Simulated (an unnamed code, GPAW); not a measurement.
# Work function of Rb/Pd(100) at several levels, part 2 of 3

How far do functional and basis move the work function of Rb/Pd(100)?

GPAW 26.7.0 and the unnamed code; unnamed-code plane waves; slab in vacuum with a dipole correction, relaxation (the session's first sound run).

So far, upper work function (eV): step 2 (relaxing the atoms) 1.51.

**3. The slab's potential**

With the geometry fixed, the planar mean of the potential gives the vacuum level on each side.

This step: GPAW, PAW setups; slab in vacuum (GPAW 26.7.0).

run.py

```python
import json
import numpy as np
from ase import Atoms
from gpaw import GPAW, PW

slab = Atoms(
    ['Pd', 'Pd', 'Pd', 'Pd', 'Pd', 'Pd', 'Pd', 'Pd', 'Pd', 'Pd', 'Pd', 'Pd', 'Pd', 'Pd', 'Pd', 'Pd', 'Rb'],
    positions=[
        [1.37532, 1.37532, 8.00000],
        [0.00000, 0.00000, 9.94500],
        [1.37532, 1.37532, 11.89000],
        [-0.00686, -0.00686, 13.88514],
        [1.37532, 4.12597, 8.00000],
        [0.00000, 2.75065, 9.94500],
        [1.37532, 4.12597, 11.89000],
        [-0.00686, 2.75751, 13.88514],
        [4.12597, 1.37532, 8.00000],
        [2.75065, 0.00000, 9.94500],
        [4.12597, 1.37532, 11.89000],
        [2.75751, -0.00686, 13.88514],
        [4.12597, 4.12597, 8.00000],
        [2.75065, 2.75065, 9.94500],
        [4.12597, 4.12597, 11.89000],
        [2.75751, 2.75751, 13.88514],
        [1.37532, 1.37532, 16.53266]],
    cell=[[5.50129, 0.0, 0.0], [0.0, 5.50129, 0.0], [0.0, 0.0, 25.06395]],
    pbc=[True, True, False])

slab.calc = GPAW(mode=PW(400), xc='PBE', kpts={'size': (6, 6, 1), 'gamma': True},
                 occupations={'name': 'fermi-dirac', 'width': 0.1}, nbands='160%',
                 convergence={'density': 1e-05}, maxiter=200,
                 poissonsolver={'dipolelayer': 'xy'},
                 symmetry={'tolerance': 1e-3}, txt='slab.txt')
result = {}
energy = slab.get_potential_energy()
fermi = slab.calc.get_fermi_level()
v = slab.calc.get_electrostatic_potential().mean((0, 1)) - fermi
n = slab.calc.get_pseudo_density().mean((0, 1))
L = slab.cell[2, 2]
z = np.arange(len(v)) * L / len(v)
low, high = slab.positions[:, 2].min(), slab.positions[:, 2].max()
below, above = np.interp([low - 5.8, high + 5.8], z, v)
slopes = [np.interp(x, z, np.gradient(v, z)) for x in (low - 5.8, high + 5.8)]
eps = np.array([[slab.calc.get_eigenvalues(k, s) for k in range(len(slab.calc.get_ibz_k_points()))]
                for s in range(slab.calc.get_number_of_spins())]) - fermi
top, bottom = eps[eps < 0].max(), eps[eps > 0].min()
dipole = slab.get_dipole_moment()[2]
print(f'energy {energy:.4f} eV, Fermi level {fermi:.4f} eV, dipole {dipole:.5f} e A')
print(f'potential 5.8 A off the faces, from the Fermi level: lower {below:.4f} eV, upper {above:.4f} eV')
print(f'slope of the potential there: lower {slopes[0]:.5f}, upper {slopes[1]:.5f} eV/A')
print(f'nearest levels on the mesh: {top:.4f} and {bottom:.4f} eV')
print('magnetic moment', round(slab.get_magnetic_moment(), 3))
result.update(energy=energy, fermi=fermi, dipole=dipole, below=below, above=above, slopes=slopes, edges=[top, bottom],
              z=z.tolist(), v=v.tolist(), n=n.tolist(), positions=slab.positions.tolist(),
              forces=slab.get_forces(apply_constraint=False).tolist(), moments=slab.get_magnetic_moments().tolist())
json.dump(result, open('result.json', 'w'))
```

Started as:

```console
$ OMP_NUM_THREADS=1 OPENBLAS_NUM_THREADS=1 python run.py
```

The log of the run:

```text
energy -57.9972 eV, Fermi level 1.1016 eV, dipole 0.59813 e A
potential 5.8 A off the faces, from the Fermi level: lower 5.0887 eV, upper 1.5091 eV
slope of the potential there: lower 0.00013, upper 0.00199 eV/A
nearest levels on the mesh: -0.0015 and 0.0072 eV
magnetic moment 0.0
```

This step gave:

* dipole along the normal: 0.5981 e·Å
* levels nearest the Fermi level on the mesh: -0.001510, 0.007195 eV from the Fermi level
* lower work function: 5.089 eV

The electrostatic potential energy of an electron (without an applied field's), less the Fermi level, planar mean oscillates, so the rows of the table below give means over windows of 1 Å about each position, cut where the curve ends. Its maxima inside the range that stand out by 2 % of the span (Å: eV): 2.0: 5.09, 9.0: -1.07, 11.0: -1.36, 12.8: -0.684, 15.2: 2.87. Its minima: 8.0: -19.2, 9.9: -19.5, 11.9: -19.5, 13.9: -19.3, 16.6: -4.60.

The electrostatic potential energy of an electron (without an applied field's), less the Fermi level, planar mean by z; means over each step:

```tsv
z (Å)	electrostatic potential energy of an electron (without an applied field's), less the Fermi level, planar mean (eV)
0	4.42
1	5.09
2	5.09
3	5.09
4	5.09
5	5.07
6	4.80
7	0.614
8	-14.7
9	-3.81
10	-14.9
11	-4.21
12	-14.6
13	-3.54
14	-14.2
15	1.19
16	-0.698
17	-2.18
18	1.01
19	1.39
20	1.47
21	1.50
22	1.51
23	1.51
24	1.51
```

The pseudo valence density, planar mean oscillates, so the rows of the table below give means over windows of 1.98 Å about each position, cut where the curve ends. Its maxima inside the range that stand out by 2 % of the span (Å: e/Å³): 7.9: 2.35, 10.0: 2.33, 11.9: 2.41, 13.8: 2.27, 16.5: 0.215. Its minima: 9.0: 0.353, 10.9: 0.356, 12.9: 0.333, 15.5: 0.0643.

Pseudo valence density, planar mean against z; means over each step:

```tsv
z (Å)	pseudo valence density, planar mean (e/Å³)
2.97	7.8e-6
4.95	0.00144
6.93	0.443
8.91	1.11
10.89	1.11
12.87	1.05
14.85	0.584
16.83	0.126
18.81	0.00280
20.79	1.4e-4
```

Force by atom:

```tsv
atom	x (eV/Å)	y (eV/Å)	z (eV/Å)	size
Pd1	0.000	0.000	-0.194	0.194
Pd2	0.000	0.000	-0.131	0.131
Pd3	0.000	0.000	0.410	0.410
Pd4	-0.007	-0.007	-0.007	0.012
Pd5	0.000	0.000	-0.196	0.196
Pd6	0.000	-0.001	-0.131	0.131
Pd7	0.000	0.000	0.336	0.336
Pd8	-0.007	0.007	-0.007	0.012
Pd9	0.000	0.000	-0.196	0.196
Pd10	-0.001	0.000	-0.131	0.131
Pd11	0.000	0.000	0.336	0.336
Pd12	0.007	-0.007	-0.007	0.012
Pd13	0.000	0.000	-0.200	0.200
Pd14	-0.001	-0.001	-0.131	0.131
Pd15	0.000	0.000	0.217	0.217
Pd16	0.007	0.007	-0.007	0.012
Rb17	0.000	0.000	0.034	0.034
```

The potential is flat to 0.002 eV/Å where it is read, so the vacuum is wide enough. The geometry is the other program's minimum; here the largest force on a free atom is 0.034 eV/Å.

**4. Self-consistent run: xc = "revPBE"**

The same geometry under revPBE, to see how far the functional moves the levels against the vacuum.

run.py: that of step 3 with these lines changed.

```diff
@@ -28,3 +28,3 @@
 
-slab.calc = GPAW(mode=PW(400), xc='PBE', kpts={'size': (6, 6, 1), 'gamma': True},
+slab.calc = GPAW(mode=PW(400), xc='revPBE', kpts={'size': (6, 6, 1), 'gamma': True},
                  occupations={'name': 'fermi-dirac', 'width': 0.1}, nbands='160%',
```

The log of the run:

```text
energy -50.1027 eV, Fermi level 1.2289 eV, dipole 0.59159 e A
potential 5.8 A off the faces, from the Fermi level: lower 4.9211 eV, upper 1.3798 eV
slope of the potential there: lower 0.00010, upper 0.00330 eV/A
nearest levels on the mesh: -0.0030 and 0.0061 eV
magnetic moment 0.0
```

This step gave:

* dipole along the normal: 0.5916 e·Å
* levels nearest the Fermi level on the mesh: -0.003001, 0.006104 eV from the Fermi level
* upper work function: 1.380 eV
* lower work function: 4.921 eV

The electrostatic potential energy of an electron (without an applied field's), less the Fermi level, planar mean by z:

```tsv
z (Å)	electrostatic potential energy of an electron (without an applied field's), less the Fermi level, planar mean (eV)
0.0	3.15
0.5	4.92
1.0	4.92
1.5	4.92
2.0	4.92
2.5	4.92
3.0	4.92
3.5	4.92
4.0	4.92
4.5	4.92
5.0	4.90
5.5	4.86
6.0	4.70
6.5	4.11
7.0	1.70
7.5	-7.77
8.0	-19.2
8.5	-8.06
9.0	-1.23
9.5	-9.91
10.0	-19.2
10.5	-6.93
11.0	-1.66
11.5	-11.6
12.0	-18.7
12.5	-5.37
13.0	-1.12
13.5	-11.4
14.0	-18.4
14.5	-4.60
15.0	2.13
15.5	2.40
16.0	-0.584
16.5	-4.74
17.0	-2.28
17.5	0.252
18.0	0.917
18.5	1.14
19.0	1.24
19.5	1.30
20.0	1.34
20.5	1.36
21.0	1.37
21.5	1.37
22.0	1.38
22.5	1.38
23.0	1.38
23.5	1.38
24.0	1.38
24.5	1.38
```

Pseudo valence density, planar mean against z:

```tsv
z (Å)	pseudo valence density, planar mean (e/Å³)
4.5	1.7e-4
5.0	5.9e-4
5.5	0.00224
6.0	0.00852
6.5	0.0342
7.0	0.159
7.5	0.743
8.0	2.28
8.5	0.821
9.0	0.358
9.5	0.974
10.0	2.31
10.5	0.678
11.0	0.372
11.5	1.11
12.0	2.14
12.5	0.565
13.0	0.354
13.5	1.18
14.0	2.22
14.5	0.531
15.0	0.132
15.5	0.0661
16.0	0.128
16.5	0.215
17.0	0.137
17.5	0.0423
18.0	0.00790
18.5	0.00223
19.0	9.8e-4
19.5	5.4e-4
20.0	3.1e-4
20.5	1.8e-4
```

Force by atom:

```tsv
atom	x (eV/Å)	y (eV/Å)	z (eV/Å)	size
Pd1	0.000	0.000	-0.371	0.371
Pd2	0.000	0.000	-0.125	0.125
Pd3	0.000	0.000	0.414	0.414
Pd4	-0.013	-0.013	0.127	0.128
Pd5	0.000	0.000	-0.374	0.374
Pd6	0.000	0.000	-0.125	0.125
Pd7	0.000	0.000	0.338	0.338
Pd8	-0.013	0.013	0.127	0.128
Pd9	0.000	0.000	-0.374	0.374
Pd10	0.000	0.000	-0.125	0.125
Pd11	0.000	0.000	0.338	0.338
Pd12	0.013	-0.013	0.127	0.128
Pd13	0.000	0.000	-0.378	0.378
Pd14	0.000	0.000	-0.125	0.125
Pd15	0.000	0.000	0.218	0.218
Pd16	0.013	0.013	0.127	0.128
Rb17	0.000	0.000	0.182	0.182
```

The upper face's work function is 1.380 eV, against 1.509 eV in the first plane-wave PBE run at this geometry.

**5. OptPBE vdW: xc = "optPBE-vdW"**

The same geometry under optPBE-vdW, to see how far the functional moves the levels against the vacuum (the van der Waals functionals take revPBE setups).

run.py: that of step 4 with these lines changed.

```diff
@@ -28,3 +28,3 @@
 
-slab.calc = GPAW(mode=PW(400), xc='revPBE', kpts={'size': (6, 6, 1), 'gamma': True},
+slab.calc = GPAW(mode=PW(400), xc='optPBE-vdW', kpts={'size': (6, 6, 1), 'gamma': True},
                  occupations={'name': 'fermi-dirac', 'width': 0.1}, nbands='160%',
```

The log of the run:

```text
energy -302.3244 eV, Fermi level 0.9263 eV, dipole 0.56705 e A
potential 5.8 A off the faces, from the Fermi level: lower 5.2721 eV, upper 1.8773 eV
slope of the potential there: lower 0.00007, upper 0.00365 eV/A
nearest levels on the mesh: -0.0044 and 0.0035 eV
magnetic moment 0.0
```

Numbers from this step:

| Property | Result |
| --- | --- |
| dipole along the normal | 0.5670 e·Å |
| levels nearest the Fermi level on the mesh | -0.004352, 0.003517 eV from the Fermi level |
| upper work function | 1.877 eV |
| lower work function | 5.272 eV |

The electrostatic potential energy of an electron (without an applied field's), less the Fermi level, planar mean oscillates, so the rows of the table below give means over windows of 1 Å about each position, cut where the curve ends. Its maxima inside the range that stand out by 2 % of the span (Å: eV): 1.8: 5.27, 9.0: -1.12, 11.0: -1.40, 12.8: -0.740, 15.2: 2.88. Its minima: 8.0: -19.1, 9.9: -19.4, 11.9: -19.4, 13.9: -19.1, 16.6: -4.45.

Table of electrostatic potential energy of an electron (without an applied field's), less the Fermi level, planar mean by z; means over each step:

```tsv
z (Å)	electrostatic potential energy of an electron (without an applied field's), less the Fermi level, planar mean (eV)
0	4.64
1	5.27
2	5.27
3	5.27
4	5.27
5	5.24
6	4.94
7	0.684
8	-14.6
9	-3.84
10	-14.8
11	-4.22
12	-14.5
13	-3.57
14	-14.2
15	1.21
16	-0.613
17	-1.99
18	1.28
19	1.71
20	1.82
21	1.86
22	1.87
23	1.88
24	1.88
```

The upper face's work function is 1.877 eV, against 1.509 eV in the first plane-wave PBE run at this geometry.

**6. Self-consistent run: xc = "vdW-DF2"**

The same geometry under vdW-DF2, to see how far the functional moves the levels against the vacuum (the van der Waals functionals take revPBE setups).

run.py: that of step 5 with these lines changed.

```diff
@@ -28,3 +28,3 @@
 
-slab.calc = GPAW(mode=PW(400), xc='optPBE-vdW', kpts={'size': (6, 6, 1), 'gamma': True},
+slab.calc = GPAW(mode=PW(400), xc='vdW-DF2', kpts={'size': (6, 6, 1), 'gamma': True},
                  occupations={'name': 'fermi-dirac', 'width': 0.1}, nbands='160%',
```

The log of the run:

```text
energy -1575.2295 eV, Fermi level 0.8247 eV, dipole 0.56014 e A
potential 5.8 A off the faces, from the Fermi level: lower 5.4838 eV, upper 2.1314 eV
slope of the potential there: lower -0.00002, upper 0.00235 eV/A
nearest levels on the mesh: -0.0006 and 0.0059 eV
magnetic moment 0.0
```

Numbers from this step:

```yaml
dipole_along_the_normal: 0.5601 e·Å
levels_nearest_the_fermi_level_on_the_mesh: -5.51e-4, 0.005854 eV from the Fermi level
upper_work_function: 2.131 eV
lower_work_function: 5.484 eV
```

The electrostatic potential energy of an electron (without an applied field's), less the Fermi level, planar mean oscillates, so the rows of the table below give means over windows of 1 Å about each position, cut where the curve ends. Its maxima inside the range that stand out by 2 % of the span (Å: eV): 1.6: 5.48, 9.0: -1.35, 11.0: -1.63, 12.8: -0.972, 15.2: 2.90. Its minima: 8.0: -19.2, 9.9: -19.5, 11.9: -19.5, 13.9: -19.2, 16.6: -4.29.

Table of electrostatic potential energy of an electron (without an applied field's), less the Fermi level, planar mean by z; means over each step:

```tsv
z (Å)	electrostatic potential energy of an electron (without an applied field's), less the Fermi level, planar mean (eV)
0	4.86
1	5.48
2	5.48
3	5.48
4	5.48
5	5.45
6	5.13
7	0.760
8	-14.7
9	-4.06
10	-15.0
11	-4.43
12	-14.7
13	-3.78
14	-14.3
15	1.20
16	-0.505
17	-1.80
18	1.54
19	1.98
20	2.09
21	2.12
22	2.13
23	2.13
24	2.13
```

The upper face's work function is 2.131 eV, against 1.509 eV in the first plane-wave PBE run at this geometry.

**7. The ladder**

Results by setting:

```tsv
no.	run	upper work function (eV)	lower work function (eV)
1	pw	1.509	5.089
2	revPBE	1.380	4.921
3	optPBE vdW	1.877	5.272
4	vdW DF2	2.131	5.484
```

**8. Real-space grid**

A real-space grid is a second complete basis, so it checks the plane-wave result.

run.py: that of step 6 with these lines changed.

```diff
@@ -3,3 +3,3 @@
 from ase import Atoms
-from gpaw import GPAW, PW
+from gpaw import GPAW
 
@@ -28,3 +28,3 @@
 
-slab.calc = GPAW(mode=PW(400), xc='vdW-DF2', kpts={'size': (6, 6, 1), 'gamma': True},
+slab.calc = GPAW(mode='fd', h=0.18, xc='PBE', kpts={'size': (6, 6, 1), 'gamma': True},
                  occupations={'name': 'fermi-dirac', 'width': 0.1}, nbands='160%',
```

The log of the run:

```text

```

The run was cut off at its time limit.

(Part 2 of 3 ends here.)

[Logs are printed without paths, hosts, clocks, repeated set-up lines and the standing remarks that a program may print on its own settings, such as how far it seeks lower states.]

[Hosts, paths, dates, database ids (printed as entryN), source tags and the programs' standing remarks are cut or masked in the printed files.]
